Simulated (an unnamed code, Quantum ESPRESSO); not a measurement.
## Hf (001), hcp: biaxial strain and the free axis

A thin film takes the in-plane lattice of its substrate and is free along the normal. How do the free axis and the stress follow the misfit? The strained cell has c along the film normal; unstrained it is a = 3.1586 Å, b = 3.1586 Å, c = 4.9985 Å, α = 90.00°, β = 90.00°, γ = 120.00°, with 2 atoms.

Calculated with the unnamed code, PBEsol, PAW files of the set soft_1, cutoff 600 eV, Fermi–Dirac smearing 0.05 eV, k-mesh 16×16×9, no spin polarisation, no spin-orbit coupling.

Relaxed positions at 0 %:

```
atom       x       y       z
  Hf  0.3333  0.6667  0.7500
  Hf  0.6667  0.3333  0.2500
```

| ε∥ (%) | a (Å) | c (Å) | ε⊥ (%) | σ (GPa, tension positive) |
| --- | --- | --- | --- | --- |
| −3 | 3.0639 | 5.1160 | 2.350 | −6.75 |
| −2 | 3.0955 | 5.0750 | 1.531 | −4.42 |
| −1 | 3.1270 | 5.0356 | 0.742 | −2.17 |
| 0 | 3.1586 | 4.9985 | 0.000 | −0.01 |
| 2 | 3.2218 | 4.9292 | −1.386 | 3.95 |
| 3 | 3.2534 | 4.8959 | −2.054 | 5.72 |

**Question.** A film of this kind shows the reflection with d = c/4 at 2θ = 76.748° (Cu Kα1, λ = 1.5406 Å). What are its in-plane strain and stress?

Least squares with y = y0 + y1 ε + y2 ε² (ε in %) gives ε⊥ = 0.000 + (−0.7323) ε + (0.0167) ε² and σ = −0.02 + (2.083) ε + (−0.055) ε² GPa. The linear terms put the ratio of free to applied strain at −0.732 and the biaxial modulus at 208 GPa.

Bragg's law gives c = 4λ/(2 sin θ) = 4.9633 Å, so ε⊥ = −0.704 %. Solving the quadratic for the root near zero gives ε∥ = 0.98 % and σ = 1.98 GPa. The run was made at +1 % and its stress is 2.04 GPa.

With c as the unique axis, zero normal stress gives ε⊥/ε∥ = −2C13/C33 for relaxed atoms, so 2C13/C33 is about 0.73.

The negative ε² term means that the crystal stiffens in compression and softens in tension.

The same fit over all rows at other levels or in other programs gives the strain ratio = −0.728 with PBEsol (Quantum ESPRESSO, GBRV).

Wall times in the study that this comes from, which may hold more runs than are used here (cell relaxation, PBEsol, Hf, 2 atoms, k-mesh 16×16×9), on shared hosts:

| program | cutoff | hardware | runs | wall time |
| --- | --- | --- | --- | --- |
| unnamed code | 600 eV | 4 threads of Intel Xeon 6975P-C (Granite Rapids) | 8 | 3.9 to 11 s each |

[Logs are printed without paths, hosts, clocks, repeated set-up lines and the standing remarks that a program may print on its own settings, such as how far it seeks lower states.]

[This study's Quantum ESPRESSO runs used version 7.5.]
